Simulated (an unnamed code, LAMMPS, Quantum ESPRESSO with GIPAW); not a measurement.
# P6Ca3O18: which units give the 31P lines?

The model is a phosphate glass of 27 atoms, P6Ca3O18, relaxed by DFT. Its 31P parameters were calculated by GIPAW (PBE, shifts against 85 % H3PO4).

Simulated spectrum: 31P MAS at 12.5 kHz, 9.4 T (162.2 MHz), lines broadened by 4 ppm; rigid lattice, with dipolar and J couplings left out.

δ (ppm), intensity and a bar:
```
      172       0.00 
      161       0.00 
      149       0.00 
      138       0.01 
      126       0.02 #
      115       0.00 
      103       0.00 
       92       0.00 
       80       0.00 
       69       0.02 #
       57       0.01 
       48       0.30 #########
       46       0.23 #######
       37       0.11 ###
       34       0.06 ##
       23       0.00 
       11       0.00 
        0       0.01 
      -12       0.94 ############################
      -13       1.00 ##############################
      -23       0.05 #
      -30       0.93 ############################
      -35       0.11 ###
      -39       0.76 #######################
      -45       0.77 #######################
      -46       0.68 ####################
      -58       0.01 
      -69       0.00 
      -81       0.00 
      -89       0.11 ###
      -92       0.09 ###
     -104       0.07 ##
     -106       0.19 ######
     -115       0.05 ##
     -127       0.01 
     -138       0.00 
     -150       0.00 
     -161       0.00 
     -173       0.00 
     -184       0.08 ##
     -196       0.02 
     -207       0.00 
     -219       0.00 
     -229       0.00
```

Well-separated maxima, weaker and overlapping ones left out (ppm: height): 64: 0.09, 48: 0.30, 37: 0.11, -13: 1.00, -30: 0.93, -39: 0.76, -45: 0.77, -89: 0.11, -106: 0.19, -184: 0.08. Spinning sidebands lie 77 ppm apart.

```
line  δ_iso (ppm)  span on the shift scale (ppm)
   1        -11.4                          163.1
   2        -14.6                          152.4
   3        -28.4                          227.8
   4        -30.6                          231.9
   5        -39.5                          150.3
   6        -45.2                          145.7
```

Q: Sort the P atoms by their surroundings.

In the model: Q1: lines 1, 2; Q2: lines 3, 4; Q3: lines 5, 6. The classes stand apart in shift.

```
atom  surroundings   further  mean bond (Å)  bridge angle (°)  δ_iso (ppm)
  P5            Q1  next 1 P          1.575               134        -11.4
  P1            Q1  next 1 P          1.566               149        -14.6
  P4            Q2  next 2 P          1.566               135        -28.4
  P6            Q2  next 2 P          1.565               138        -30.6
  P3            Q3  next 3 P          1.550               137        -39.5
  P2            Q3  next 3 P          1.550               140        -45.2
```

The mean 31P shift falls with the number of bridging anions, by 13 to 16 ppm per bridge from Q1 to Q3, the order on which Qn assignments rest, though with so few atoms angles weigh in as well. A cell this small, quenched at 20 K/ps, samples local units but gives no reliable shares of them. The k mesh (2×2×2, shifted) is coarse and was not converged for this cell. The reference line of 31P has a scatter of 0.93 ppm.

Measured cost of this study's runs, whether or not they are used above (PBE, CaP2O6, 27 atoms, k-mesh 2×2×2, cutoff 50 Ry), all on 4 MPI ranks of Arm Neoverse V2, shared host:

| program | run | wall time |
| --- | --- | --- |
| Quantum ESPRESSO's pw.x | SCF | 4.4 min |
| Quantum ESPRESSO's gipaw.x | NMR shieldings | 25 min |

Each time is that of one step. Some steps read the files of earlier runs, which need not all be listed here.

[Logs are printed without paths, hosts, clocks, repeated set-up lines and the standing remarks that a program may print on its own settings, such as how far it seeks lower states.]

[Hosts, paths, dates, database ids (printed as entryN), source tags and the programs' standing remarks are cut or masked in the printed files.]

[Where a shifted k mesh is named, it is that of the shielding runs; field gradients and relaxations by the unnamed code can have run on the unshifted mesh.]

[This study's Quantum ESPRESSO runs used a patched development version (8.0dev).]
